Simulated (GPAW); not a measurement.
# SnCl2 (1T monolayer): changed settings of a GW run in GPAW

Aim: change inputs of a GW run on SnCl2 (1T monolayer) and see what moves.

Program: GPAW 26.7.0. Level of theory: LDA and many-body steps on it, plane waves. Results are calculated unless marked as measured.

### 1. The starting structure

The cell holds 3 atoms: 1 Sn and 2 Cl. Its edges and angles: a = 4.113 Å, b = 4.113 Å, c = 13.800 Å, α = 90.0°, β = 90.0°, γ = 120.0°. Vacuum lies along c.

As a file:

```xyz
3
Lattice="4.1129 0.0000 0.0000 -2.0564 3.5619 0.0000 0.0000 0.0000 13.8000" Properties=species:S:1:pos:R:3
Sn    0.0000    0.0000    6.9000
Cl    0.0000    2.3746    8.4013
Cl    2.0564    1.1873    5.3987
```

The structure was relaxed with LDA. The runs that relaxed it are not among those shown.

### 2. Base

This step: GPAW 26.7.0; G0W0 on LDA, plane waves, PAW.

Now the one-shot GW correction: screening in the RPA, then the self-energy of the levels asked for.

The input, run.py:

```python
import json
import numpy as np
from gpaw.mpi import world
from gpaw.response.g0w0 import G0W0

gw = G0W0('full.gpw',
    filename='gw',
    kpts=[0, 4],
    bands=(12, 16),
    ecut=24,
    nbands=53,
    truncation='2D',
    integrate_gamma='sphere',
    q0_correction=True,
    frequencies={'type': 'nonlinear', 'domega0': 0.15, 'omega2': 15.0},
    eta=0.1,
    nblocksmax=True)
gw.calculate()
res = {mode: {k: v for k, v in r.items() if k != 'sigma_eskwn'}
       for mode, r in gw.all_results.items()}

if world.rank == 0:
    with open('result.json', 'w') as f:
        json.dump(res, f, default=lambda x: x.tolist())
```

Command:

```sh
mpirun -n 4 gpaw python run.py
```

Numbers of over 12 decimals in the logs are rounded to 6 here.

Log:

```text
Using integrator: PointIntegrator
NonLinearFrequencyDescriptor(from 0.000 to 42.251 eV, 131 points)
Nonperiodic BCs:  [False False  True]
Using integrator: PointIntegrator
NonLinearFrequencyDescriptor(from 0.000 to 42.251 eV, 131 points)
Nonperiodic BCs:  [False False  True]
Applying analytical 2D correction to W:
    Evaluating Gamma point contribution to W on a 21x21x1 grid
  ___  _ _ _
 |   || | | |
 | | || | | |
 |__ ||_____|
 |___|

BZ k-points: Symmetries present (total): 12

  [... matrices ...]
36 k-points: 6 x 6 x 1 Monkhorst-Pack grid + [1/12,1/12,0.000000]
7 k-points in the irreducible part of the Brillouin zone
       k-points in crystal coordinates                weights
   0:     0.00000000    0.00000000    0.00000000          1/36
   1:     0.16666667    0.00000000    0.00000000          6/36
   2:     0.33333333   -0.16666667    0.00000000          6/36
   3:     0.33333333    0.00000000    0.00000000          6/36
   4:     0.33333333    0.33333333    0.00000000          2/36
   5:     0.50000000    0.33333333    0.00000000         12/36
   6:     0.50000000    0.50000000    0.00000000          3/36

Distributing spins, k-points and bands (1 x 2 x 4) over 1 process
Number of blocks: 4

Quasi particle states:
k-points (IBZ indices): [0, 4]
Band range: (12, 16)
  [... matrices ...]
Computational parameters:
Plane wave cut-off: 24 eV
Number of bands: 53
Coulomb cutoff: 2D
Broadening: 0.1 eV

fxc modes: GW
Kernel: RPA
Using full-frequency real axis integration
Summing all q:

Calculating screened Coulomb potential
2D Coulomb truncation
NonLinearFrequencyDescriptor(from 0.000 to 42.251 eV, 131 points)
Removing empty qpoint cache files...

Calculating chi0 body with:
    Ground state adapter containing:
    Number of spins: 1
    Number of kpoints: 36
    Number of irreducible kpoints: 7
    Number of completely occupied states: 14
    Number of partially occupied states: 14
    Occupied states memory: 6.594543 M / cpu

    Linear response parametrization:
    q_c: [1.3877787807814457e-17, 1.3877787807814457e-17, 0.0]
    Number of frequency points: 131
    Planewave cutoff: 24.0
    Number of bands: 53
    Number of planewaves: 53
    Broadening (eta): 0.1
    comm.size: 4
    kncomm.size: 1
    blockcomm.size: 4

    Memory estimate of potentially large arrays:
        chi0_wGG: 1.403728 M / cpu
Integrating chi0 body.

Symmetries of q_c:
    Direct symmetries (Uq -> q): 12
    Indirect symmetries (TUq -> q): 0
In total 12 allowed symmetries.

  [... matrices ...]
7 groups of equivalent kpoints. 80.555556% reduction.

Integral kind: spectral function
Integrating chi0 head and wings.

Symmetries of q_c:
    Direct symmetries (Uq -> q): 12
    Indirect symmetries (TUq -> q): 0
In total 12 allowed symmetries.

  [... matrices ...]
7 groups of equivalent kpoints. 80.555556% reduction.

Integral kind: spectral function wings

Calculating chi0 body with:
    Ground state adapter containing:
    Number of spins: 1
    Number of kpoints: 36
    Number of irreducible kpoints: 7
    Number of completely occupied states: 14
    Number of partially occupied states: 14
[... the further q-points ...]

Results:
f:      Occupation numbers
eps:     KS-eigenvalues [eV]
vxc:     KS vxc [eV]
exx:     Exact exchange [eV]
sigma:   Self-energies [eV]
dsigma:  Self-energy derivatives
Z:       Renormalization factors
qp:      QP-energies [eV]

k-point 0 (0): (0.000, 0.000, 0.000)                GW
band       f     eps     vxc     exx   sigma  dsigma       Z      qp
                                                                   GW
  12   1.000  -5.080 -16.125 -20.311   3.180  -0.360   0.735  -5.820
  13   1.000  -3.755 -16.094 -18.443   1.900  -0.279   0.782  -4.106
  14   0.000  -0.843 -11.242  -6.907  -2.182  -0.221   0.819   0.921
  15   0.000   1.061 -13.160  -8.257  -2.158  -0.234   0.810   3.285

k-point 1 (4): (0.333, 0.333, 0.000)                GW
band       f     eps     vxc     exx   sigma  dsigma       Z      qp
                                                                   GW
  12   1.000  -5.119 -16.380 -20.504   3.110  -0.355   0.738  -5.868
  13   1.000  -2.959 -17.318 -19.411   1.910  -0.271   0.787  -3.103
  14   0.000   1.330 -14.085  -9.306  -2.128  -0.245   0.803   3.458
  15   0.000   1.330 -14.085  -9.306  -2.128  -0.245   0.803   3.458
```

The job ended after 28 s (4 MPI ranks of Arm Neoverse V1, shared host; peak memory 1.3 GiB).

Numbers from this step:

```yaml
g0w0_gap_on_the_points_computed: 4.024 eV
least_direct_g0w0_gap_on_the_computed_points: 5.027 eV
z_at_the_valence_top: 0.7867
z_at_the_conduction_bottom: 0.8192
starting_gap_on_the_mesh: 2.116 eV
k_of_the_valence_top: 0.3333, 0.3333, 0
k_of_the_conduction_bottom: 0, 0, 0
```

The gap on the mesh goes from 2.12 eV to 4.02 eV, a correction of +1.91 eV.

### 3. No empty band in the sums

run.py, as its differences from that of step 2:

```diff
@@ -9,4 +9,4 @@
     bands=(12, 16),
-    ecut=24,
-    nbands=53,
+    ecut=32,
+    nbands=14,
     truncation='2D',
```

Command:

```sh
mpirun -n 4 gpaw python run.py
```

Log:

```text
Using integrator: PointIntegrator
NonLinearFrequencyDescriptor(from 0.000 to 20.771 eV, 89 points)
Nonperiodic BCs:  [False False  True]
Using integrator: PointIntegrator
NonLinearFrequencyDescriptor(from 0.000 to 20.771 eV, 89 points)
Nonperiodic BCs:  [False False  True]
Applying analytical 2D correction to W:
    Evaluating Gamma point contribution to W on a 21x21x1 grid
  ___  _ _ _
 |   || | | |
 | | || | | |
 |__ ||_____|
 |___|

BZ k-points: Symmetries present (total): 12

  [... matrices ...]
36 k-points: 6 x 6 x 1 Monkhorst-Pack grid + [1/12,1/12,0.000000]
7 k-points in the irreducible part of the Brillouin zone
       k-points in crystal coordinates                weights
   0:     0.00000000    0.00000000    0.00000000          1/36
   1:     0.16666667    0.00000000    0.00000000          6/36
   2:     0.33333333   -0.16666667    0.00000000          6/36
   3:     0.33333333    0.00000000    0.00000000          6/36
   4:     0.33333333    0.33333333    0.00000000          2/36
   5:     0.50000000    0.33333333    0.00000000         12/36
   6:     0.50000000    0.50000000    0.00000000          3/36

Distributing spins, k-points and bands (1 x 2 x 4) over 1 process
Number of blocks: 4

Quasi particle states:
k-points (IBZ indices): [0, 4]
Band range: (12, 16)
  [... matrices ...]
Computational parameters:
Plane wave cut-off: 32 eV
Number of bands: 14
Coulomb cutoff: 2D
Broadening: 0.1 eV

fxc modes: GW
Kernel: RPA
Using full-frequency real axis integration
Summing all q:

Calculating screened Coulomb potential
2D Coulomb truncation
NonLinearFrequencyDescriptor(from 0.000 to 20.771 eV, 89 points)
Removing empty qpoint cache files...

Calculating chi0 body with:
    Ground state adapter containing:
    Number of spins: 1
    Number of kpoints: 36
[...]
q_c: [1.3877787807814457e-17, 1.3877787807814457e-17, 0.0]
    Number of frequency points: 89
    Planewave cutoff: 32.0
    Number of bands: 14
    Number of planewaves: 79
    Broadening (eta): 0.1
    comm.size: 4
    kncomm.size: 1
    blockcomm.size: 4

    Memory estimate of potentially large arrays:
        chi0_wGG: 2.118870 M / cpu
Integrating chi0 body.

Symmetries of q_c:
    Direct symmetries (Uq -> q): 12
    Indirect symmetries (TUq -> q): 0
In total 12 allowed symmetries.

  [... matrices ...]
7 groups of equivalent kpoints. 80.555556% reduction.

Integral kind: spectral function
Integrating chi0 head and wings.

Symmetries of q_c:
    Direct symmetries (Uq -> q): 12
    Indirect symmetries (TUq -> q): 0
In total 12 allowed symmetries.

  [... matrices ...]
7 groups of equivalent kpoints. 80.555556% reduction.

Integral kind: spectral function wings

Calculating chi0 body with:
    Ground state adapter containing:
    Number of spins: 1
    Number of kpoints: 36
    Number of irreducible kpoints: 7
    Number of completely occupied states: 14
    Number of partially occupied states: 14
[... the further q-points ...]

Results:
f:      Occupation numbers
eps:     KS-eigenvalues [eV]
vxc:     KS vxc [eV]
exx:     Exact exchange [eV]
sigma:   Self-energies [eV]
dsigma:  Self-energy derivatives
Z:       Renormalization factors
qp:      QP-energies [eV]

k-point 0 (0): (0.000, 0.000, 0.000)                GW
band       f     eps     vxc     exx   sigma  dsigma       Z      qp
                                                                   GW
  12   1.000  -5.080 -16.125 -20.311   0.000   0.000   1.000  -9.266
  13   1.000  -3.755 -16.094 -18.443   0.000   0.000   1.000  -6.104
  14   0.000  -0.843 -11.242  -6.907   0.000   0.000   1.000   3.492
[...]
k-point 1 (4): (0.333, 0.333, 0.000)                GW
band       f     eps     vxc     exx   sigma  dsigma       Z      qp
                                                                   GW
[...]
14   0.000   1.330 -14.085  -9.306   0.000   0.000   1.000   6.108
  15   0.000   1.330 -14.085  -9.306   0.000   0.000   1.000   6.108
```

The job ended after 13 s (4 MPI ranks; peak memory 1.7 GiB; 53 s of CPU time).

The run ended normally, though the input holds a fault or crude settings.

The fault put into this input: no empty band in the sums. It printed a gap of 8.54 eV, an artefact of the input.

### 4. The runs together

Times are wall times on 4 MPI ranks of Arm Neoverse V1, shared host, good to a factor of about two.

```csv
run,mesh,bands,screening cutoff (eV),DFT gap (eV),gap on the mesh (eV),direct (eV),time
base,6×6×1,53,24,2.116,4.024,5.027,28 s
```

### 5. Results

* base: 4.024 eV
* known limits: not at the basis limit; no spin-orbit coupling

Bands and cutoff are finite, so the gap is not at the basis limit. The miss can reach some tenths of an eV and take either sign; the mesh is an error of its own. These stock PAW sets were not made for GW. In the G0W0 run levels were corrected at 2 k points alone, so a gap called «on the mesh» is the least over those, and an edge elsewhere would be missed. Mesh or cutoff lie under what a gap needs, so these runs test behaviour and cost; their gaps are not to be quoted. The many-body steps are scalar-relativistic: spin-orbit coupling is not in them.

[Paths, hosts, dates, memory and timing lines, banners, echoed tables and standing remarks are left out of the program output.]

[Logs are printed without paths, hosts, clocks, repeated set-up lines and the standing remarks that a program may print on its own settings, such as how far it seeks lower states.]

[Runs of the session that timed out or met a known fault of the program may be left out.]

[Hosts, paths, dates, database ids (printed as entryN), source tags and the programs' standing remarks are cut or masked in the printed files.]
